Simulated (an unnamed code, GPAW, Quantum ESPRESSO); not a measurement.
# The MXene Ti3N2 with Cl ends: bands and core levels, part 5 of 9

Wanted: the XPS lines and the band structure of the MXene Ti3N2 with Cl ends.

unnamed code, Quantum ESPRESSO 7.5 and GPAW 26.7.0; DFT, PBEsol, plane-wave PAW, default files, scalar-relativistic (the session's first sound run).

So far, work function, upper face (eV): step 2 (relaxing the atoms, PBEsol) 4.14; step 3 (layer-resolved bands, DOS and potential, PBEsol) 4.14; step 5 (Quantum ESPRESSO: planar potential) 4.15.

### Step 6. Projected DOS and spectra

Level of this step: DFT, PBEsol, plane waves, ultrasoft GBRV pseudopotentials, scalar-relativistic (Quantum ESPRESSO).

projwfc.x splits the states by atom and shell, which the spectra need, since each shell has its own cross section.

Input file projwfc.in:

```
&projwfc
  prefix = 'pes'
  outdir = './tmp'
  filpdos = 'pes'
  ngauss = 0
  degauss = 0.01102
  DeltaE = 0.05
  Emin = -26.25
  Emax = 15.75
/
```

Run with:

```console
OMP_NUM_THREADS=1 mpirun -n 8 projwfc.x -in projwfc.in > projwfc.out
```

The program printed:

```text
[banner, memory and clock lines left out]
Program PROJWFC v.7.5 starts

          URL

     ./tmp/pes.save/

     IMPORTANT: XC functional enforced from input :
     Exchange-correlation= PBESOL
                           (   1   4  10   8   0   0   0)
     Any further DFT definition will be discarded
     Please, verify this is what you really want

     Check: negative core charge=   -0.000003

     negative rho (up, down):  1.797E-02 1.797E-02

     Gaussian broadening (read from input): ngauss,degauss=   0    0.011020

     Calling projwave ....
     one sub-group per band group will be used

     linear algebra parallelized on   4 procs

  Problem Sizes
  natomwfc =           46
  nx       =           23
  nbnd     =           39
  nkstot   =           38
  npwx     =          764
  nkb      =          106

     Atomic states used for projection
     (read from pseudopotential files):

     state #   1: atom   1 (Cl ), wfc  1 (l=0 m= 1)
     state #   2: atom   1 (Cl ), wfc  2 (l=1 m= 1)
     state #   3: atom   1 (Cl ), wfc  2 (l=1 m= 2)
     state #   4: atom   1 (Cl ), wfc  2 (l=1 m= 3)
     state #   5: atom   2 (Ti ), wfc  1 (l=0 m= 1)
     state #   6: atom   2 (Ti ), wfc  2 (l=1 m= 1)
     state #   7: atom   2 (Ti ), wfc  2 (l=1 m= 2)
     state #   8: atom   2 (Ti ), wfc  2 (l=1 m= 3)
     state #   9: atom   2 (Ti ), wfc  3 (l=0 m= 1)
     state #  10: atom   2 (Ti ), wfc  4 (l=2 m= 1)
     state #  11: atom   2 (Ti ), wfc  4 (l=2 m= 2)
     state #  12: atom   2 (Ti ), wfc  4 (l=2 m= 3)
     state #  13: atom   2 (Ti ), wfc  4 (l=2 m= 4)
     state #  14: atom   2 (Ti ), wfc  4 (l=2 m= 5)
     state #  15: atom   3 (N  ), wfc  1 (l=0 m= 1)
     state #  16: atom   3 (N  ), wfc  2 (l=1 m= 1)
     state #  17: atom   3 (N  ), wfc  2 (l=1 m= 2)
     state #  18: atom   3 (N  ), wfc  2 (l=1 m= 3)
     state #  19: atom   4 (Ti ), wfc  1 (l=0 m= 1)
     state #  20: atom   4 (Ti ), wfc  2 (l=1 m= 1)
     state #  21: atom   4 (Ti ), wfc  2 (l=1 m= 2)
     state #  22: atom   4 (Ti ), wfc  2 (l=1 m= 3)
     state #  23: atom   4 (Ti ), wfc  3 (l=0 m= 1)
     state #  24: atom   4 (Ti ), wfc  4 (l=2 m= 1)
[...]
state #  29: atom   5 (N  ), wfc  1 (l=0 m= 1)
     state #  30: atom   5 (N  ), wfc  2 (l=1 m= 1)
     state #  31: atom   5 (N  ), wfc  2 (l=1 m= 2)
     state #  32: atom   5 (N  ), wfc  2 (l=1 m= 3)
[...]
state #  35: atom   6 (Ti ), wfc  2 (l=1 m= 2)
     state #  36: atom   6 (Ti ), wfc  2 (l=1 m= 3)
     state #  37: atom   6 (Ti ), wfc  3 (l=0 m= 1)
     state #  38: atom   6 (Ti ), wfc  4 (l=2 m= 1)
     state #  39: atom   6 (Ti ), wfc  4 (l=2 m= 2)
     state #  40: atom   6 (Ti ), wfc  4 (l=2 m= 3)
     state #  41: atom   6 (Ti ), wfc  4 (l=2 m= 4)
     state #  42: atom   6 (Ti ), wfc  4 (l=2 m= 5)
     state #  43: atom   7 (Cl ), wfc  1 (l=0 m= 1)
     state #  44: atom   7 (Cl ), wfc  2 (l=1 m= 1)
     state #  45: atom   7 (Cl ), wfc  2 (l=1 m= 2)
     state #  46: atom   7 (Cl ), wfc  2 (l=1 m= 3)

 k =   0.0000000000  0.0000000000  0.0000000000
==== e(   1) =   -53.94749 eV ====
     psi = 0.462*[#   5]+0.462*[#  33]+0.034*[#  19]+0.020*[#  23]+0.004*[#   9]
          +0.004*[#  37]+0.002*[#  16]+0.002*[#  30]+0.002*[#   2]+0.002*[#  44]
          +0.002*[#  15]+0.002*[#  29]
    |psi|^2 = 1.000
==== e(   2) =   -53.93359 eV ====
     psi = 0.487*[#   5]+0.487*[#  33]+0.004*[#   9]+0.004*[#  16]+0.004*[#  30]
          +0.004*[#  37]+0.002*[#  15]+0.002*[#  29]+0.002*[#   2]+0.002*[#  44]

    |psi|^2 = 1.000
==== e(   3) =   -53.56204 eV ====
     psi = 0.928*[#  19]+0.019*[#   5]+0.019*[#  33]+0.009*[#  16]+0.009*[#  30]
          +0.006*[#   9]+0.006*[#  37]+0.002*[#  23]
    |psi|^2 = 1.000
==== e(   4) =   -30.62512 eV ====
     psi = 0.354*[#   6]+0.354*[#  34]+0.266*[#  20]+0.008*[#  15]+0.008*[#  29]
          +0.002*[#   1]+0.002*[#  43]+0.002*[#   9]+0.002*[#  37]+0.001*[#   2]
          +0.001*[#  44]
    |psi|^2 = 0.999
==== e(   5) =   -30.43081 eV ====
     psi = 0.487*[#   6]+0.487*[#  34]+0.014*[#  23]+0.003*[#  15]+0.003*[#  29]
          +0.002*[#   1]+0.002*[#  43]+0.001*[#   2]+0.001*[#  44]
    |psi|^2 = 0.999
==== e(   6) =   -30.19788 eV ====
     psi = 0.243*[#   7]+0.243*[#   8]+0.243*[#  35]+0.243*[#  36]+0.012*[#  21]
          +0.012*[#  22]
    |psi|^2 = 0.999
==== e(   7) =   -30.19788 eV ====
     psi = 0.243*[#   7]+0.243*[#   8]+0.243*[#  35]+0.243*[#  36]+0.012*[#  21]
          +0.012*[#  22]
    |psi|^2 = 0.999
==== e(   8) =   -30.18952 eV ====
     psi = 0.249*[#   7]+0.249*[#   8]+0.249*[#  35]+0.249*[#  36]+0.001*[#  17]
          +0.001*[#  18]+0.001*[#  31]+0.001*[#  32]
    |psi|^2 = 0.999
==== e(   9) =   -30.18952 eV ====
     psi = 0.249*[#   7]+0.249*[#   8]+0.249*[#  35]+0.249*[#  36]+0.001*[#  17]
          +0.001*[#  18]+0.001*[#  31]+0.001*[#  32]
    |psi|^2 = 0.999
==== e(  10) =   -29.89290 eV ====
     psi = 0.709*[#  20]+0.138*[#   6]+0.138*[#  34]+0.005*[#   9]+0.005*[#  37]

    |psi|^2 = 0.999
==== e(  11) =   -29.81057 eV ====
     psi = 0.486*[#  21]+0.486*[#  22]+0.006*[#   7]+0.006*[#   8]+0.006*[#  35]
          +0.006*[#  36]+0.001*[#  17]+0.001*[#  18]+0.001*[#  31]+0.001*[#  32]

    |psi|^2 = 0.999
==== e(  12) =   -29.81057 eV ====
     psi = 0.486*[#  21]+0.486*[#  22]+0.006*[#   7]+0.006*[#   8]+0.006*[#  35]
          +0.006*[#  36]+0.001*[#  17]+0.001*[#  18]+0.001*[#  31]+0.001*[#  32]

    |psi|^2 = 0.999
==== e(  13) =   -14.18813 eV ====
     psi = 0.364*[#   1]+0.364*[#  43]+0.102*[#   9]+0.102*[#  37]+0.021*[#  15]
          +0.021*[#  29]+0.011*[#  23]+0.004*[#   5]+0.004*[#  33]+0.003*[#  19]

    |psi|^2 = 1.000
==== e(  14) =   -14.12732 eV ====
     psi = 0.399*[#   1]+0.399*[#  43]+0.086*[#   9]+0.086*[#  37]+0.007*[#  15]
          +0.007*[#  29]+0.003*[#   5]+0.003*[#  33]+0.002*[#  20]+0.002*[#  16]
          +0.002*[#  30]+0.001*[#   6]+0.001*[#  34]
    |psi|^2 = 0.999
==== e(  15) =   -12.66474 eV ====
     psi = 0.268*[#  15]+0.268*[#  29]+0.217*[#  23]+0.069*[#   1]+0.069*[#  43]
          +0.029*[#   9]+0.029*[#  37]+0.012*[#  19]+0.008*[#   6]+0.008*[#  34]
          +0.005*[#   5]+0.005*[#  33]+0.003*[#  10]+0.003*[#  38]+0.002*[#  16]
          +0.002*[#  30]
    |psi|^2 = 0.999
==== e(  16) =   -11.66082 eV ====
     psi = 0.370*[#  15]+0.370*[#  29]+0.062*[#   9]+0.062*[#  37]+0.041*[#   1]
          +0.041*[#  43]+0.015*[#  20]+0.006*[#  10]+0.006*[#  38]+0.004*[#   5]
          +0.004*[#   6]+0.004*[#  33]+0.004*[#  34]+0.002*[#   2]+0.002*[#  44]
          +0.001*[#  16]+0.001*[#  30]
    |psi|^2 = 0.996
[...]
+0.072*[#  23]+0.061*[#  10]+0.061*[#  38]+0.032*[#   9]+0.032*[#  37]
[...]
+0.053*[#  41]+0.053*[#  42]
[...]
+0.003*[#  31]+0.003*[#  32]
[...]
+0.003*[#  31]+0.003*[#  32]
[...]
+0.014*[#  37]+0.008*[#   1]+0.008*[#  43]
[...]
+0.019*[#  46]
[...]
+0.019*[#  46]
[...]
+0.001*[#  19]
[...]
+0.003*[#  32]
[...]
+0.003*[#  32]
[...]
k =   0.0000000000  0.0962250449  0.0000000000
[...]
+0.002*[#  15]+0.002*[#  29]
[...]
+0.006*[#   9]+0.006*[#  37]+0.001*[#  23]
[...]
+0.002*[#   9]+0.002*[#  37]+0.002*[#  43]
[...]
+0.001*[#  44]
[...]
+0.011*[#  22]+0.005*[#   6]+0.005*[#  34]+0.002*[#  20]
[...]
+0.008*[#  34]+0.005*[#  20]
[...]
+0.014*[#  22]
[...]
+0.001*[#  18]+0.001*[#  31]+0.001*[#  32]
[...]
+0.006*[#  35]+0.006*[#  36]+0.004*[#   9]+0.004*[#  37]
[...]
+0.006*[#  36]+0.005*[#   6]+0.005*[#  34]
[...]
+0.001*[#  30]+0.001*[#   6]+0.001*[#  34]
[...]
+0.002*[#  30]
[...]
+0.001*[#   2]+0.001*[#  44]
[...]
+0.002*[#   3]+0.002*[#   4]+0.002*[#  45]+0.002*[#  46]
[...]
+0.002*[#   9]+0.002*[#  37]+0.001*[#  19]
[...]
+0.003*[#  19]+0.002*[#  25]+0.002*[#  26]
[...]
+0.020*[#  40]+0.002*[#  25]+0.002*[#  26]
[...]
+0.002*[#  25]+0.002*[#  26]+0.001*[#   6]+0.001*[#  34]
[...]
+0.001*[#   1]+0.001*[#  20]+0.001*[#  43]
[...]
+0.001*[#  44]
[...]
+0.001*[#  15]+0.001*[#  29]+0.001*[#  44]
[...]
+0.001*[#  43]+0.001*[#  16]+0.001*[#  23]+0.001*[#  30]
[...]
+0.002*[#   9]+0.002*[#  37]+0.001*[#   2]+0.001*[#  44]
[...]
+0.001*[#  17]+0.001*[#  18]+0.001*[#  31]+0.001*[#  32]
[...]
+0.002*[#  32]+0.001*[#   1]+0.001*[#  43]+0.001*[#  19]
[...]
+0.002*[#  32]+0.002*[#  43]
[...]
k =   0.0000000000  0.1924500897  0.0000000000
[...]
+0.006*[#   9]+0.006*[#  37]
[...]
+0.002*[#  37]+0.001*[#   1]+0.001*[#  43]
[...]
+0.002*[#  37]+0.001*[#  16]
[...]
+0.002*[#  46]+0.002*[#   5]+0.002*[#  33]+0.002*[#  19]
[...]
+0.001*[#   7]+0.001*[#   8]+0.001*[#  35]+0.001*[#  36]
[...]
+0.001*[#   1]+0.001*[#   5]+0.001*[#  33]+0.001*[#  43]
[...]
+0.002*[#  12]+0.002*[#  39]+0.002*[#  40]+0.002*[#  20]
[...]
k =   0.0000000000  0.2886751346  0.0000000000
[...]
+0.001*[#  16]+0.001*[#  29]+0.001*[#  30]+0.001*[#  44]
[...]
+0.001*[#  17]+0.001*[#  18]+0.001*[#  31]+0.001*[#  32]
[...]
k =   0.0000000000  0.3849001794  0.0000000000
[...]
k =   0.0000000000  0.4811252243  0.0000000000
[...]
+0.007*[#   2]+0.007*[#  44]+0.002*[#   9]+0.002*[#  37]
[...]
+0.007*[#  45]+0.007*[#  46]+0.002*[#  27]+0.002*[#  28]
[...]
k =   0.0000000000 -0.5773502691  0.0000000000
[...]
+0.004*[#  31]+0.004*[#  32]+0.002*[#   9]+0.002*[#  37]
[...]
+0.001*[#  31]+0.001*[#  32]
[...]
+0.001*[#  15]+0.001*[#  29]
[...]
+0.021*[#   7]+0.021*[#   8]+0.021*[#  35]+0.021*[#  36]
[...]
+0.002*[#  33]+0.002*[#  20]
[...]
+0.007*[#  28]+0.005*[#  13]+0.005*[# 
[... cut ...]
 46]
[...]
+0.002*[#  19]
[...]
+0.003*[#  27]+0.003*[#  28]+0.001*[#   6]+0.001*[#  34]
[...]
+0.002*[#  35]+0.002*[#  36]+0.001*[#  20]
[...]
+0.002*[#  43]+0.001*[#  21]+0.001*[#  22]
[...]
+0.002*[#  34]
[...]
+0.006*[#  44]
[...]
+0.003*[#  16]+0.003*[#  30]
[...]
+0.006*[#  16]+0.006*[#  30]
[...]
+0.002*[#  23]+0.001*[#  15]+0.001*[#  29]
[...]
+0.003*[#   2]+0.003*[#  44]+0.002*[#  24]
[...]
+0.001*[#  45]+0.001*[#  46]
[...]
+0.001*[#  43]
[...]
+0.002*[#  45]+0.002*[#  46]+0.002*[#   1]+0.002*[#  43]
[...]
+0.003*[#  43]+0.001*[#  23]
[...]
k =   0.1666666667  0.4811252243  0.0000000000
[...]
+0.003*[#  32]+0.002*[#   9]+0.002*[#  37]
[...]
+0.001*[#  37]
[...]
+0.001*[#  37]
[...]
+0.003*[#  18]+0.003*[#  31]+0.003*[#  32]
[...]
+0.003*[#  22]+0.003*[#  31]+0.003*[#  32]
[...]
+0.034*[#  35]+0.034*[#  36]+0.026*[#   6]+0.026*[#  34]
[...]
+0.016*[#   7]+0.016*[#   8]+0.016*[#  35]+0.016*[#  36]
    |psi|^2 = 0.999
==== e(  13) =   -12.97105 eV ====
     psi = 0.471*[#   1]+0.471*[#  43]+0.008*[#   9]+0.008*[#  37]+0.004*[#  11]
[...]
|psi|^2 = 0.999
==== e(  14) =   -12.97056 eV ====
     psi = 0.472*[#   1]+0.472*[#  43]+0.009*[#   9]+0.009*[#  37]+0.004*[#  11]
[...]
+0.001*[#   4]+0.001*[#  45]+0.001*[#  46]
    |psi|^2 = 0.999
==== e(  15) =   -11.77729 eV ====
     psi = 0.401*[#  15]+0.401*[#  29]+0.028*[#  23]+0.018*[#  25]+0.018*[#  26]
[...]
|psi|^2 = 0.998
==== e(  16) =   -11.59943 eV ====
     psi = 0.420*[#  15]+0.420*[#  29]+0.014*[#   9]+0.014*[#  37]+0.009*[#  23]
[...]
+0.001*[#  20]
    |psi|^2 = 0.997
==== e(  17) =    -3.76460 eV ====
     psi = 0.090*[#   3]+0.090*[#   4]+0.090*[#  45]+0.090*[#  46]+0.064*[#  17]
[...]
+0.002*[#  15]+0.002*[#  29]
    |psi|^2 = 0.995
==== e(  18) =    -3.46550 eV ====
     psi = 0.184*[#   3]+0.184*[#   4]+0.184*[#  45]+0.184*[#  46]+0.036*[#   9]
[...]
|psi|^2 = 0.993
==== e(  19) =    -3.06982 eV ====
     psi = 0.107*[#   3]+0.107*[#   4]+0.107*[#  45]+0.107*[#  46]+0.070*[#  17]
[...]
+0.004*[#  37]+0.003*[#  19]+0.003*[#   6]+0.003*[#  34]+0.002*[#  10]
          +0.002*[#  38]+0.002*[#   7]+0.002*[#   8]+0.002*[#  35]+0.002*[#  36]
          +0.002*[#   1]+0.002*[#  43]+0.001*[#  27]+0.001*[#  28]+0.001*[#  15]
          +0.001*[#  29]
    |psi|^2 = 0.991
==== e(  20) =    -2.53770 eV ====
     psi = 0.136*[#   2]+0.136*[#  44]+0.100*[#  17]+0.100*[#  18]+0.100*[#  31]
          +0.100*[#  32]+0.025*[#   9]+0.025*[#  37]+0.025*[#   3]+0.025*[#   4]
          +0.025*[#  45]+0.025*[#  46]+0.021*[#  16]+0.021*[#  30]+0.013*[#  13]
          +0.013*[#  14]+0.013*[#  41]+0.013*[#  42]+0.008*[#  27]+0.008*[#  28]
          +0.007*[#  25]+0.007*[#  26]+0.005*[#  20]+0.004*[#   1]+0.004*[#  43]
          +0.002*[#  21]+0.002*[#  22]+0.002*[#   7]+0.002*[#   8]+0.002*[#  35]
          +0.002*[#  36]+0.002*[#   5]+0.002*[#   6]+0.002*[#  33]+0.002*[#  34
```

Numbers from this step:

```
share of occupied states in no projected shell : 0.0131 of the occupied states in the window
DOS at the Fermi level                         : 2.485 states/eV/cell
```

Maxima picked by a test of local sharpness, so broad peaks and shoulders can be missing; peaks within 0.45 eV of a curve's cut are left out. Valence peaks, by row:

```
photon energy (eV)  binding energy (eV)  height (% of the maximum within 13 eV)  main shell  its share (%)
              21.2                 5.05                                     100       Cl 3p          53.16
              21.2               0.9503                                   12.82       Ti 3d          67.25
              21.2               0.2503                                   14.54       Ti 3d          67.94
                60                 16.7                                   26.68       Cl 3s          71.65
                60                 15.7                                   26.15        N 2s          57.56
                60                  5.2                                     100        N 2p          43.71
                60               0.9503                                   36.04       Ti 3d          91.97
                60               0.2503                                   43.05       Ti 3d          91.65
              1487                 16.8                                   200.1       Cl 3s          86.83
              1487                 6.75                                   82.09       Cl 3p          72.68
              1487                    5                                     100       Cl 3p           81.6
              1487               0.9503                                   13.21       Ti 3d          57.15
              1487               0.3003                                   14.35       Ti 3d          59.71
              9252                16.85                                   717.6       Cl 3s           92.9
              9252                 6.85                                     100       Ti 4s           39.5
              9252               0.2503                                   7.535       Cl 3s          35.97
```

Spectra as before, but with a recipe of its own (widths, and in some runs the light), which changes peak heights and what is resolved: Gaussian 0.45 eV, Lorentzian 0.1 eV plus 0.08 times the binding energy, linear light, analyser at 0°, emission 60° from the normal, Fermi edge at 300 K; some photon energies differ too.

(Continued in part 6 of 9.)

[Logs are printed without paths, hosts, clocks, repeated set-up lines and the standing remarks that a program may print on its own settings, such as how far it seeks lower states.]

[Hosts, paths, dates, database ids (printed as entryN), source tags and the programs' standing remarks are cut or masked in the printed files.]

[Maps of the electrostatic potential energy from the unnamed code leave out the sawtooth potential of an applied field or a dipole correction, so their vacuum need not be flat; work functions include it.]
